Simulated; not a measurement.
# Electron–phonon scattering in LaPt2 (Fd-3m), part 2 of 3

How good a conductor is LaPt2 (Fd-3m) when only phonons scatter, and how much computing does the answer need?

DFT PBEsol, scalar-relativistic, plane waves, PAW; PAW set soft_1.

So far. Step 2 (Quick single point): The start is at -2.0 GPa on this mesh and has no gap. Step 3 (Relaxing cell and atoms): The largest force is now zero by symmetry and the largest stress component 0.0033 GPa, small enough for phonons. The relaxed cell has a = 7.745 Å (conventional setting).

### Step 4. Electron–phonon run: q 2×2×2, k 4×4×4, scattering 8×8×8

The cheapest meshes give a first estimate and the cost of a run.

input.yaml

```yaml
crystal:
  lattice:
    - [0.0, 3.8726465488, 3.8726465488]
    - [3.8726465488, 0.0, 3.8726465488]
    - [3.8726465488, 3.8726465488, 0.0]
  atoms:
    - { symbol: La, position: [0.0, 0.0, 0.0] }
    - { symbol: La, position: [0.25, 0.25, 0.25] }
    - { symbol: Pt, position: [0.625, 0.625, 0.625] }
    - { symbol: Pt, position: [0.125, 0.625, 0.625] }
    - { symbol: Pt, position: [0.625, 0.625, 0.125] }
    - { symbol: Pt, position: [0.625, 0.125, 0.625] }
kpoints:
  mp_grid: { grid: [4, 4, 4] }
hamiltonian:
  xc: pbesol
  pseudopotentials: { kind: paw, paw: { folder: soft_1 }, xc_functional: pbe }
scf:
  occupations: { method: methfessel_paxton, width: 0.2 }
output:
  eigenvalues: true
phonons:
  method: dfpt
  qmesh: [2, 2, 2]
  temperatures: { t_max: 1000, t_step: 50 }
  qpath:
    path:
      - [[0.0, 0.0, 0.0], [0.5, 0.0, 0.5], [0.625, 0.25, 0.625]]
      - [[0.375, 0.375, 0.75], [0.0, 0.0, 0.0], [0.5, 0.5, 0.5], [0.5, 0.25, 0.75], [0.5, 0.0, 0.5]]
    npoints: 10
  electrical_resistivity:
    mesh: [8, 8, 8]
    temperatures: [20.0, 50.0, 80.0, 100.0, 150.0, 200.0, 273.0, 300.0, 400.0, 500.0, 600.0, 800.0]
  superconductivity: { mesh: [8, 8, 8], eliashberg_equations: false }
  electron_occupations: "off"
```

On the command line:

```sh
$ dft run input.yaml --threads 8 --pin off --max-ram 20480MiB --backend cpu --events-out ev --progress --plain --runs-dir out
```

Numbers of over 12 decimals in the logs are rounded to 6 here.

The program printed:

```text
Warning: phonons: the dynamical matrix that this run interpolates holds no multipole term above the dipole-dipole one, and a site of this crystal is no centre of inversion, so its interpolated transverse optical and acoustic branches and sound speeds can stay off near Gamma, and the density of states and the thermodynamics with them. What a run solves at a wave vector of phonons.qpoints, Gamma apart, where the deck admits one, is free of this, and under fd what a larger phonons.supercell samples
[...]
Crystal: 6 atoms, lattice volume = 116.159 Å³
Basis set: ecut = 420 eV, 2229 PW (Γ), exchange–correlation on 80×80×80 points (8 copies of the dense FFT grid, shifted against one another)
Bands: 57, of which v1, the nominal top of the filled ones, is band 47 counted from 1 (46 counted from 0)
Symmetry: 48 space group operations
k-points: 8 of 64
[...]
SCF iter   1: F=—  HF=-61913.307870 eV  |F-HF|=—  |Δ(HF+E_count)|=         —  Δρ=6.89e-1  dr2=1.22e3  ethr=3.10e-3  ⟨swp⟩=4.0  Hψ=3366  notcnv=0
automatic band count: the SCF goes on with 67 bands, as 57 were too few: they end inside the smearing window of the response
[...]
SCF iter   2: F=—  HF=-61880.192137 eV  |F-HF|=—  |Δ(HF+E_count)|=    3.31e1  S|Δr|=    0.00e0  Δρ=3.46e-1  dr2=2.81e2  ethr=3.10e-3  ⟨swp⟩=2.9  Hψ=1124  notcnv=0  defer=33
[...]
SCF iter  15: F=-61870.859222 eV  HF=-61870.859222 eV  |F-HF|=1.46e-11  |Δ(HF+E_count)|=  2.91e-11  S|Δr|=    0.00e0  Δρ=1.33e-8  dr2=1.87e-13  ethr=1.00e-12  ⟨swp⟩=11.5  Hψ=2752  notcnv=0
SCF 1 converged in 15 iterations: F = -61870.859222 eV  dr2 = 1.87e-13
[...]
SCF iter   1: F=—  HF=-61870.859221 eV  |F-HF|=—  |Δ(HF+E_count)|=         —  Δρ=1.91e-7  dr2=2.79e-11  ethr=8.59e-8  ⟨swp⟩=4.9  Hψ=3488  notcnv=0
eigensolver tolerance schedule: the retry pair's looser diagonalisation over-reported the residual by 2889629.89 of it (diagonalisation noise at an unbounded share of the residual, at the tolerance the schedule requests for it); recorded, not acted on — ethr = c·dr2/N_el stays at c = 1.0e-1
[...]
SCF iter   2: F=—  HF=-61870.859222 eV  |F-HF|=—  |Δ(HF+E_count)|=   1.22e-6  S|Δr|=    0.00e0  Δρ=9.79e-8  dr2=8.35e-12  ethr=1.00e-12  ⟨swp⟩=5.0  Hψ=2508  notcnv=0
SCF iter   3: F=-61870.859222 eV  HF=-61870.859222 eV  |F-HF|=2.18e-11  |Δ(HF+E_count)|=  2.91e-11  S|Δr|=    0.00e0  Δρ=6.45e-8  dr2=3.25e-12  ethr=1.00e-12  ⟨swp⟩=1.4  Hψ=948  notcnv=0
SCF 2 converged in 3 iterations: F = -61870.859222 eV  dr2 = 3.25e-12
[...]
phonons: the bands overlap, so this run is a metal and interpolates without the dipole-dipole term. If the crystal is really an insulator or semiconductor, its LO-TO splitting is missing
NSCF: frozen V_eff on 8 k-points
[...]
DFPT response loops at q = (0, 0, 0) (fractional): preconditioner auto → Kerker (q_TF=auto, 2.634 Å⁻¹) (partly filled bands, converged f_vac=0.000); β = 1.00, the filter's whole step (`scf.mixing.beta` (0.50) is not read by the response loops under this deck's `scf.mixing.preconditioner`; to damp them name `kerker` or `kerker_dos`, under which they read `scf.mixing.beta`, and type it under 1.00, their step now; both keys bind the ground state too); Broyden in place of MSR1
[...]
Bands: 67, of which v1, the nominal top of the filled ones, is band 47 counted from 1 (46 counted from 0)
SCF iter   1: F=—  HF=-61913.307870 eV  |F-HF|=—  |Δ(HF+E_count)|=         —  Δρ=6.89e-1  dr2=1.22e3  ethr=3.10e-3  ⟨swp⟩=4.0  Hψ=1714  notcnv=0
[...]
SCF iter  15: F=-61870.859222 eV  HF=-61870.859222 eV  |F-HF|=0.00e0  |Δ(HF+E_count)|=  2.91e-11  S|Δr|=    0.00e0  Δρ=1.32e-8  dr2=1.84e-13  ethr=1.00e-12  ⟨swp⟩=3.9  Hψ=1225  notcnv=0
SCF 3 converged in 15 iterations: F = -61870.859222 eV  dr2 = 1.84e-13
[...]
SCF converged after 15 iterations
Stability not checked: this state was not tested for a lower state beside it, because cold or Methfessel-Paxton smearing, or corrected tetrahedra, fill the levels in a way that the test cannot read (fill_not_monotonic; see scf.lower_state_search)
Free energy (F): -61870.859222 eV
[...]
Internal energy: -61870.836494 eV  (E = F + TS)
E sigma→0 (E₀):  -61870.853540 eV
Entropy (-TS):   -0.022728 eV (-3.788 meV/atom)
Fermi energy:    19.492886 eV
[...]
--- Band table (eV; the first three rows and the last of 8) ---
  k-point 0: bands = [... 43 lower, 17.8879, 19.5140, 19.5140, 19.5140, 19.5640, 19.6194, 19.6194, 19.6194, ... 16 higher]
  k-point 1: bands = [... 43 lower, 17.8692, 17.8692, 19.1149, 19.3648, 19.3648, 19.6191, 20.2796, 20.2796, ... 16 higher]
  k-point 2: bands = [... 43 lower, 17.6795, 17.6795, 19.4778, 19.4778, 19.6188, 19.7262, 21.0555, 21.0555, ... 16 higher]
  k-point 7: bands = [... 43 lower, 17.0861, 17.9198, 17.9198, 19.5171, 19.5171, 20.6745, 20.6745, 20.9261, ... 16 higher]
--- Phonons (Γ-DFPT): 2 representative perturbations + reference (Σ response iterations 9) ---
  ASR residual: 5.164e-6 → 0.000e0 eV/Å²; symmetrization residual: 2.006e-7 eV/Å²
  ASR residual per site (eV/Å²): 1.12e-6 1.12e-6 5.16e-6 5.16e-6 5.16e-6 5.16e-6
  Γ frequencies (cm⁻¹): 0.00 0.00 0.00 53.71 53.71 53.71 93.84 93.84 93.84 100.52 100.52 100.52 114.87 114.87 151.18 151.18 151.18 207.36
--- Phonons (arbitrary-q DFPT): 3 irreducible q on the 2×2×2 mesh ---
  q = [0.0000, 0.0000, 0.0000] (star 1, of the zone-centre solve; hermiticity 4.40e-8, symmetrization 3.90e-12): -0.00 -0.00 -0.00 53.71 53.71 53.71 93.84 93.84 93.84 100.52 100.52 100.52 114.87 114.87 151.18 151.18 151.18 207.36
  q = [0.0000, 0.0000, -0.5000] (star 4, 4 solved perturbations in 108 linear systems a pass and spin channel, the states on 36 of 64 k-point pairs; hermiticity 2.34e-8, symmetrization 2.32e-12): 47.29 50.70 50.70 51.30 51.30 65.01 98.80 98.80 103.89 103.89 109.86 122.26 122.26 129.91 150.04 150.04 160.50 196.98
[...]
sum rule: each row above includes the acoustic sum rule's correction from the zone centre's row sums; it moved no ω² by more than (0.10 cm⁻¹)²
  mesh force constants: q→R imaginary residual 7.09e-18; ASR residual 5.164e-6 → 0.000e0 eV/Å²; symmetrization residual 5.773e-15 eV/Å²
  interpolated dispersion: 62 rows × 18 modes
  density of states and harmonic sums: on the 14×14×14 q-mesh, interpolated from the force constants of a 2×2×2 supercell (no non-analytic term)
  largest difference from the sums on the solved wave vectors: F 9.19e-2 eV, S 1.24e-4 and C_V 3.22e-5 eV/K
  zero-point energy: 0.115164 eV/cell   skipped modes (ω ≤ 0): 3   left out of the sums: 6.07e-5 of the cell's modes: C_V's classical limit lies that fraction below 3 k_B per atom; for a crystal, a wire or a layer, F and S can be off by more, and a phonons.interpolated_qmesh denser along its periods is the remedy for the sampling
--- Electrical resistivity: potentials and phonons of a 2×2×2 supercell ---
  scattering by harmonic phonons alone, with no dipole-dipole term; scattering by other electrons, impurities, surfaces and spin disorder is left out, and so is spin–orbit coupling
  the resistivity is that of a variational response, whose dependence on the energy is improved iteratively
  at the Fermi level of each mesh (of a tensor a third of its trace):
           mesh   spin    states/(eV spin)  plasma energy (eV)         λ      λ_tr    ħω_log (meV)
          8×8×8                     0.7506              2.8386    0.1909    0.1952           9.108
          4×4×4                     0.7138              2.7926    0.1577    0.1691           9.741
  resistivity on the deck's mesh, µΩ·cm:
     T (K)       trace/3  mesh converged            xx            yy            zz    lowest order   relaxation time
     20.00     2.4462e-1              no     2.4462e-1     2.4462e-1     2.4462e-1       3.8386e-1         2.4225e-1
     50.00      2.9616e0              no      2.9616e0      2.9616e0      2.9616e0        3.2283e0          2.8576e0
     80.00      6.3100e0              no      6.3100e0      6.3100e0      6.3100e0        6.5186e0          6.0892e0
    100.00      8.4760e0              no      8.4760e0      8.4760e0      8.4760e0        8.6728e0          8.1808e0
    150.00      1.3689e1              no      1.3689e1      1.3689e1      1.3689e1        1.3962e1          1.3218e1
    200.00      1.8838e1              no      1.8838e1      1.8838e1      1.8838e1        1.9318e1          1.8199e1
    273.00      2.6555e1              no      2.6555e1      2.6555e1      2.6555e1        2.7526e1          2.5675e1
    300.00      2.9509e1              no      2.9509e1      2.9509e1      2.9509e1        3.0712e1          2.8535e1
    400.00      4.0738e1              no      4.0738e1      4.0738e1      4.0738e1        4.3066e1          3.9440e1
    500.00      5.2568e1              no      5.2568e1      5.2568e1      5.2568e1        5.6301e1          5.0951e1
    600.00      6.4587e1              no      6.4587e1      6.4587e1      6.4587e1        7.0303e1          6.2665e1
    800.00      8.9734e1              no      8.9734e1      8.9734e1      8.9734e1        1.0025e2          8.7225e1
  mean free path at 20 K (of a tensor a third of its trace): 1707 nm by what each carries, 1271 by the Fermi surface alone
  Hall coefficient in a weak field at 20 K (a third of the trace): 2.081e-9 m³/C (how far it moves between the two finest meshes is not known); by each state's relaxation time: 2.065e-9 m³/C; by a constant relaxation time: 1.423e-9 m³/C
[...]
the resistivity times a path that all electrons share, by the Fermi surface of the deck's mesh alone (a third of the trace): 3.110e-15 Ω·m²
  not converged in the mesh (λ; λ_tr; the resistivity at 20 K by 9.16 %; the resistivity at 50 K by 84.35 %; the resistivity at 80 K by 77.63 %; the resistivity at 100 K by 70.50 %; the resistivity at 150 K by 70.15 %; the resistivity at 200 K by 55.59 %; the resistivity at 273 K by 46.27 %; the resistivity at 300 K by 40.30 %; the resistivity at 400 K by 34.24 %; the resistivity at 500 K by 25.75 %; the resistivity  [...]
  vibrations of 8 cells: unjudged by the run; compare a larger repeat
  the changes of the potential over all sites missed a rigid shift's by 0.00 % (the site terms' by 0.03 %)
  between the force constants' wavevectors the phonons are obtained by Fourier interpolation alone: phonons.electron_occupations is off
--- Superconductivity: potentials and phonons of a 2×2×2 supercell ---
  pairing by harmonic phonons, in the closed forms alone; spin fluctuations are left out, and so is spin–orbit coupling
           mesh         λ    ħω_log (meV)  μ* declared at (meV)
          8×8×8    0.1909           9.108               10.655
          4×4×4    0.1577           9.741               11.239
  λ by the species' shares of the modes' patterns: La 0.0824, Pt 0.1086
  transition temperature on the deck's mesh (K), isotropic and anisotropic, restricted to the Fermi surface (FSR) and over the full bandwidth (FBW), and the last with the density of states resolved in a narrower window:
        μ*   McMillan   Allen–Dynes      iso. FSR      iso. FBW    aniso. FSR    aniso. FBW  narrow window
      0.08      0.000         0.000             -             -             -             -              -
      0.10      0.000         0.000             -             -             -             -              -
      0.12      0.000         0.000             -             -             -             -              -
      0.13      0.000         0.000             -             -             -             -              -
      0.14      0.000         0.000             -             -             -             -              -
      0.16      0.000         0.000             -             -             -             -              -
      0.20          -             -             -             -             -             -              -
  not judged without the Eliashberg equations: between neighbouring meshes, the two finest first, λ moves by 17.41 %
  vibrations of 8 cells: unjudged by the run; compare a larger repeat
[...]
```

The job ended after 99 s (8 threads of Arm Neoverse V1, shared host; peak memory 1.4 GiB; 11 min of CPU time).

Numbers from this step:

| Property | Result |
| --- | --- |
| zero point energy | 0.1152 eV/cell |
| share of imaginary modes in the plain interpolation between solved wavevectors | 0 |
| highest frequency, solved or plainly interpolated | 207.4 cm⁻¹ |
| Debye temperature (second moment) | 206 K |
| resistivity at 300 K | 29.51 μΩ cm |
| coupling constant λ | 0.1909 |
| density of states at the Fermi level | 0.7506 states/eV a spin and cell |
| log mean phonon energy ħω_log | 9.108 meV |
| transport coupling constant λ_tr | 0.1952, 0.1952, 0.1952 (xx, yy, zz) |
| Drude plasma energy | 2.839, 2.839, 2.839 eV (xx, yy, zz) |
| resistivity times mean free path | 31.1, 31.1, 31.1 × 10⁻¹⁶ Ω m² (xx, yy, zz) |
| second-moment phonon energy ħω₂ | 10.65 meV |

The Eliashberg function α²F by phonon energy; read off at these points:

```csv
phonon energy (meV),α²F,α²F tr
0.1,0,0
0.7,0,0
1.5,1.0e-4,1.0e-4
2.1,5.0e-4,5.0e-4
2.9,0.0019,0.0019
3.5,0.0038,0.0038
4.3,0.0094,0.0086
4.9,0.0165,0.0163
5.5,0.0376,0.0409
6.3,0.104,0.12
6.7,0.122,0.114
6.9,0.0964,0.0924
7.5,0.115,0.118
7.7,0.102,0.106
8.3,0.117,0.122
8.5,0.131,0.136
9.1,0.0605,0.0605
9.7,0.0208,0.0136
10.3,0.0532,0.0463
10.9,0.138,0.140
11.1,0.120,0.118
11.8,0.0517,0.0518
12.6,0.108,0.0979
13.2,0.0175,0.0156
14.0,0.0167,0.015
14.6,0.0404,0.0382
15.4,0.0729,0.0708
15.8,0.157,0.170
16.0,0.0968,0.112
16.6,0,0
17.4,0.0217,0.0216
18.0,0.0504,0.0585
18.8,0.0025,0.002
19.4,0.0064,0.0062
20.2,0.0154,0.0162
20.8,0.0149,0.019
21.4,0.0127,0.0157
22.2,0.0049,0.0042
22.8,0.0049,0.0039
23.6,0.0094,0.0092
24.2,0.0104,0.0104
25.0,0.0032,0.0038
25.6,0.0016,0.0029
```

By its own test the run is not converged in the mesh. λ = 0.191 and 29.5 μΩ cm at 300 K. The run's own test puts 40 % between its two finest meshes on the component of the resistivity at 300 K that moves most, so it is not converged. By the run's own test λ moves by 17 % between its two finest scattering meshes.

### Step 5. Resistivity: q 2×2×2, k 6×6×6, scattering 8×8×8

The next rung changes the k mesh of the density and its response; the phonon self-energy between the q points, now taken in.

input.yaml: that of step 4 with these lines changed.

```diff
@@ -13,3 +13,3 @@
 kpoints:
-  mp_grid: { grid: [4, 4, 4] }
+  mp_grid: { grid: [6, 6, 6] }
 hamiltonian:
@@ -33,3 +33,2 @@
     temperatures: [20.0, 50.0, 80.0, 100.0, 150.0, 200.0, 273.0, 300.0, 400.0, 500.0, 600.0, 800.0]
-  superconductivity: { mesh: [8, 8, 8], eliashberg_equations: false }
-  electron_occupations: "off"
+  superconductivity: { mesh: [8, 8, 8] }
```

The program printed:

```text
[...]
Crystal: 6 atoms, lattice volume = 116.159 Å³
Basis set: ecut = 420 eV, 2229 PW (Γ), exchange–correlation on 80×80×80 points (8 copies of the dense FFT grid, shifted against one another)
Bands: 57, of which v1, the nominal top of the filled ones, is band 47 counted from 1 (46 counted from 0)
Symmetry: 48 space group operations
k-points: 16 of 216
[...]
not converged in the mesh (λ, the transition temperature): between neighbouring meshes, the two finest first, λ moves by 8201.69 % and the anisotropic transition temperature over the full bandwidth at μ* = 0.13 by (not known); converged means that the two finest part by at most 2.00 % and 5.00 %
  vibrations of 8 cells: unjudged by the run; compare a larger repeat
[...]
[key lines of the parts left out:]
SCF converged after 14 iterations
Free energy (F): -61870.916265 eV
Fermi energy:    19.487902 eV
```

The job ended after 6.7 min (8 threads; peak memory 8.4 GiB; 50 min of CPU time).

This step gave:

```yaml
zero_point_energy: 0.1182 eV/cell
highest_frequency_solved_or_plainly_interpolated: 207.9 cm⁻¹
debye_temperature_second_moment: 212 K
resistivity_at_300_k: 27.15 μΩ cm
coupling_constant_lambda: 0.1717
density_of_states_at_the_fermi_level: 0.7838 states/eV a spin and cell
log_mean_phonon_energy_omega_log: 10.12 meV
transport_coupling_constant_lambda_tr: 0.1765, 0.1765, 0.1765 (xx, yy, zz)
drude_plasma_energy: 2.847, 2.847, 2.847 eV (xx, yy, zz)
resistivity_times_mean_free_path: 30.38, 30.38, 30.38 × 10⁻¹⁶ Ω m² (xx, yy, zz)
second_moment_phonon_energy_omega: 11.59 meV
```

By its own test the run is not converged in the mesh. λ = 0.172 and 27.1 μΩ cm at 300 K, against 0.191 and 29.5 in the run with q 2×2×2, k 4×4×4, scattering 8×8×8 (-10.1 % and -8.0 %). The run's own test puts 34 % between its two finest meshes on the component of the resistivity at 300 K that moves most, more than that change; on the next coarser mesh the mean ρ changes by -11.9 % between the two runs, against -8.0 % on the finest. By the run's own test λ moves by 8202 % between its two finest scattering meshes.

(Part 2 of 3 ends here.)

[Logs are printed without paths, hosts, clocks, repeated set-up lines and the standing remarks that a program may print on its own settings, such as how far it seeks lower states.]

[Hosts, paths, dates, database ids (printed as entryN), source tags and the programs' standing remarks are cut or masked in the printed files.]
